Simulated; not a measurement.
# Dielectric response of BaF2 (111) films, part 4 of 4

Aim: the electronic and static ε of fluorite BaF2 (111) from films of several thicknesses in a field.

Plane-wave DFT, PBEsol, built-in PAW (the session's first sound run).

So far. Step 21 (Field on, atoms free, 15 atoms, units 5, field -0.05 …): The dipole is -0.0739 e·Å, and the gap on the mesh 6.171 eV. Step 22 (Response with the atoms relaxed, 15 atoms, units 5): The induced dipole is that of a conductor 16.06 Å thick.

## 23. Electronic ε from the series

This step: plane-wave DFT, PBEsol, built-in PAW; permittivity from the thickness series, atoms held.

Each added layer adds t(1 − 1/ε) to the dipole term, so the slope against thickness gives ε without a choice of where the film ends.

Numbers from this step:

```
slope                : 0.5843
intercept of the fit : 1.261 Å
ε of the interior    : 2.406
```

Equivalent conductor thickness against distance between the outer atoms:

```csv
distance between the outer atoms (Å),equivalent conductor thickness (Å)
5.00,4.19
8.52,6.23
15.54,10.3
```

By hand, from the thinnest and the thickest film: slope = (10.344 − 4.187) / (15.540 − 5.001) = 0.584, so ε = 1/(1 − 0.584) = 2.41.

## 24. Static ε from the series

This step: plane-wave DFT, PBEsol, built-in PAW; permittivity from the thickness series, atoms relaxed.

The same fit for the relaxed films. The nearer its slope lies to 1, the more ε hangs on small errors.

This step gave:

```
slope                : 0.8807
intercept of the fit : 2.375 Å
ε of the interior    : 8.384
```

Equivalent conductor thickness against distance between the outer atoms:

```csv
distance between the outer atoms (Å),equivalent conductor thickness (Å)
5.00,6.78
8.52,9.88
15.54,16.1
```

By hand, from the thinnest and the thickest film: slope = (16.060 − 6.777) / (15.540 − 5.000) = 0.881, so ε = 1/(1 − 0.881) = 8.39. One nm of such a film has the capacitance of 3.9/8.39 = 0.47 nm of SiO₂ (its equivalent oxide thickness).

## 25. A changed input: scf.algorithm = "density_mixing"

This step: plane-wave DFT, PBEsol, built-in PAW.

System of this step: BaF2 (111), 2 units. The cell holds 6 atoms: 4 F and 2 Ba. Its edges and angles: a = 4.384 Å, b = 4.384 Å, c = 23.369 Å, α = 90.0°, β = 90.0°, γ = 120.0°. It derives from BaF2 (fluorite BaF2). Vacuum lies along c.

A run with a changed input: it repeats the earlier run at 0.1 V/Å, 2 units with scf.algorithm to density_mixing.

The input, input.yaml:

```yaml
crystal:
  lattice:
    - [4.3840620409, 0.0, 0.0]
    - [-2.1920310205, 3.7967090992, 0.0]
    - [0.0, 0.0, 23.3693575035]
  atoms:
    - { symbol: F, position: [0.6666666667, 0.3333333333, 0.3930022116] }
    - { symbol: Ba, position: [0.3333333333, 0.6666666667, 0.4257920226] }
    - { symbol: F, position: [0.0, 0.0, 0.4643155836] }
    - { symbol: F, position: [0.3333333333, 0.6666666667, 0.5356844072] }
    - { symbol: Ba, position: [0.0, 0.0, 0.5742079831] }
    - { symbol: F, position: [0.6666666667, 0.3333333333, 0.6069977919] }
kpoints:
  mp_grid: { grid: [6, 6, 1] }
hamiltonian:
  xc: pbesol
scf:
  occupations: { method: fixed }
  convergence: { dr2_threshold: 1.0e-10 }
  algorithm: density_mixing
efield:
  axis: 3
  dipole_correction: true
  ramp_position: 0.97
  ramp_width: 0.06
  amplitude: 0.1
output:
  write_potential: true
  write_density: true
  volumetric_format: npy
```

On the command line:

```
$ dft run input.yaml --threads 4 --pin off --max-ram 6144MiB --backend cpu --events-out ev --progress --plain --runs-dir out
```

Numbers of over 12 decimals in the logs are rounded to 6 here.

The program printed:

```text
[...]
Crystal: 6 atoms, lattice volume = 388.983 Å³
Basis set: ecut = 420 eV, 7693 PW (Γ)
Bands: 30, of which v1, the nominal top of the filled ones, is band 24 counted from 1 (23 counted from 0)
Symmetry: 6 space group operations
k-points: 7 of 36 (time reversal used)
[...]
SCF iter   1: F=—  HF=-14942.490068 eV  |F-HF|=—  |Δ(HF+E_count)|=         —  Δρ=5.16e-2  dr2=1.24e1  ethr=3.10e-3  p=0.069 e·Å  D=3.19e-2 V/Å  ΔV_dip=-0.75 eV  dr2_dipole=9.34e-4  V_vac-E_F(+/−)=14.28/12.90 eV  ⟨swp⟩=6.0  Hψ=922  notcnv=0  defer=24
[...]
SCF iter  12: F=-14938.586964 eV  HF=-14938.586964 eV  |F-HF|=1.02e-10  |Δ(HF+E_count)|=  5.62e-10  Δρ=1.48e-7  dr2=4.04e-11  ethr=1.00e-12  p=0.039 e·Å  D=1.79e-2 V/Å  ΔV_dip=-0.42 eV  dr2_dipole=1.05e-16  V_vac-E_F(+/−)=7.96/6.25 eV  ⟨swp⟩=18.4  Hψ=1215  notcnv=0
SCF 1 converged in 12 iterations: F = -14938.586964 eV  dr2 = 4.04e-11
[...]
SCF converged after 12 iterations
[...]
Free energy (F): -14938.586964 eV
[...]
Internal energy: -14938.586964 eV  (E = F + TS)
E sigma→0 (E₀):  -14938.586964 eV
Fermi energy:    -3.951502 eV
Dipole field:    D = 0.017917 V/Å  (p = 0.038515 e·Å, saw-weighted, corrected)
Work function:   not extracted (applied field tilts the vacuum); planar V_es + V_field profile in the machine report
[...]
--- Band table (eV; the first three rows and the last of 7) ---
  k-point 0: bands = [... 20 lower, -4.1556, -4.1556, -4.0041, -4.0041, 2.0349, 2.5786, 2.9643, 3.9434, ... 2 higher]
  k-point 1: bands = [... 20 lower, -4.1923, -4.1318, -4.0026, -3.9749, 2.3577, 2.8829, 3.2545, 4.0292, ... 2 higher]
  k-point 2: bands = [... 20 lower, -4.2406, -4.1392, -4.0369, -3.9904, 3.1082, 3.5102, 3.7382, 4.0859, ... 2 higher]
  k-point 6: bands = [... 20 lower, -4.2536, -4.1112, -4.0787, -4.0139, 3.7101, 3.8097, 4.0374, 4.4446, ... 2 higher]
```

Run time: 2.9 s. Hardware: 4 threads of Arm Neoverse V2, shared host; peak memory 0.66 GiB; 11 s of CPU time.

This step gave:

```
gap on the k-mesh       : 5.986 eV
dipole along the normal : 0.03852 e·Å
```

```csv
quantity,this run,earlier run,difference
dipole along the normal (e·Å),0.03852,0.03852,0
gap on the k-mesh (eV),5.986,5.986,0
```

Nothing in the table moves by 0.01 in its unit (for the dipole 0.5 % and 5e-5 e·Å).

## 26. The same run with other settings

This step: plane-wave DFT, PBEsol, built-in PAW, but for the change named below.

Another changed input: it repeats the earlier run at 0.1 V/Å, 2 units with scf.lower_state_search to standard, hamiltonian.xc from pbesol to lda, scf.occupations.method from fixed to fermi_dirac and scf.occupations.width to 0.05.

input.yaml, as its differences from that of step 25:

```diff
@@ -15,7 +15,7 @@
 hamiltonian:
-  xc: pbesol
+  xc: lda
 scf:
-  occupations: { method: fixed }
+  occupations: { method: fermi_dirac, width: 0.05 }
   convergence: { dr2_threshold: 1.0e-10 }
-  algorithm: density_mixing
+  lower_state_search: standard
 efield:
```

The program printed:

```text
[...]
Crystal: 6 atoms, lattice volume = 388.983 Å³
Basis set: ecut = 420 eV, 7693 PW (Γ)
Bands: 30, of which v1, the nominal top of the filled ones, is band 24 counted from 1 (23 counted from 0)
Symmetry: 6 space group operations
k-points: 7 of 36 (time reversal used)
[...]
SCF iter   1: F=—  HF=-14749.766540 eV  |F-HF|=—  |Δ(HF+E_count)|=         —  Δρ=5.04e-2  dr2=1.19e1  ethr=3.10e-3  p=0.069 e·Å  D=3.19e-2 V/Å  ΔV_dip=-0.75 eV  dr2_dipole=9.42e-4  V_vac-E_F(+/−)=10.01/8.63 eV  ⟨swp⟩=13.6  Hψ=1570  notcnv=0
[...]
SCF iter  12: F=-14745.767833 eV  HF=-14745.767833 eV  |F-HF|=5.64e-11  |Δ(HF+E_count)|=  9.82e-11  Δρ=6.58e-8  dr2=1.15e-11  ethr=1.00e-12  p=0.039 e·Å  D=1.79e-2 V/Å  ΔV_dip=-0.42 eV  dr2_dipole=3.49e-14  V_vac-E_F(+/−)=5.17/3.47 eV  ⟨swp⟩=18.6  Hψ=1136  notcnv=0
SCF 1 converged in 12 iterations: F = -14745.767833 eV  dr2 = 1.15e-11
[...]
SCF converged after 12 iterations
Free energy (F): -14745.767833 eV
[...]
Internal energy: -14745.767833 eV  (E = F + TS)
E sigma→0 (E₀):  -14745.767833 eV
Fermi energy:    -1.162271 eV
Dipole field:    D = 0.017928 V/Å  (p = 0.038539 e·Å, saw-weighted, corrected)
Work function:   not extracted (applied field tilts the vacuum); planar V_es + V_field profile in the machine report
[...]
--- Band table (eV; the first three rows and the last of 7) ---
  k-point 0: bands = [... 20 lower, -4.4649, -4.4649, -4.3135, -4.3135, 1.7675, 2.3517, 2.9141, 3.7059, ... 2 higher]
  k-point 1: bands = [... 20 lower, -4.5019, -4.4414, -4.3111, -4.2827, 2.1252, 2.6435, 3.2044, 3.6245, ... 2 higher]
  k-point 2: bands = [... 20 lower, -4.5489, -4.4483, -4.3442, -4.2981, 2.8585, 3.1519, 3.4009, 4.0140, ... 2 higher]
  k-point 6: bands = [... 20 lower, -4.5630, -4.4196, -4.3890, -4.3208, 3.2482, 3.4172, 3.6429, 4.1583, ... 2 higher]
```

Wall time 2.9 s (4 threads); peak memory 0.63 GiB; 11 s of CPU time.

This step gave:

* gap on the k-mesh: 6.026 eV
* dipole along the normal: 0.03854 e·Å

```csv
quantity,this run,earlier run,difference
dipole along the normal (e·Å),0.03854,0.03852,2.4e-5
gap on the k-mesh (eV),6.026,5.986,0.040
```

What moves beyond 0.01 in its unit (for the dipole 0.5 % and 5e-5 e·Å): gap on the k-mesh (+0.0395 eV).

## 27. Summary of results

| Item | Value |
| --- | --- |
| electronic ε from the thickness series | 2.41 |
| static ε from the thickness series | 8.38 |
| local electronic ε, middle of 5 units | 2.41 |

**Reading.** The films give an electronic ε of 2.41 and a static ε of 8.38. The slope of the series and the field inside the thickest film give 2.41 and 2.41, in agreement. Ions raise ε from 2.41 to 8.38. The in-plane lattice constants are held at typed bulk values. Semilocal functionals tend to overestimate the electronic ε a little.

[Logs are printed without paths, hosts, clocks, repeated set-up lines and the standing remarks that a program may print on its own settings, such as how far it seeks lower states.]

[Hosts, paths, dates, database ids (printed as entryN), source tags and the programs' standing remarks are cut or masked in the printed files.]

[Maps of the electrostatic potential energy from the program leave out the sawtooth potential of an applied field or a dipole correction, so their vacuum need not be flat; planar profiles and work functions include it.]
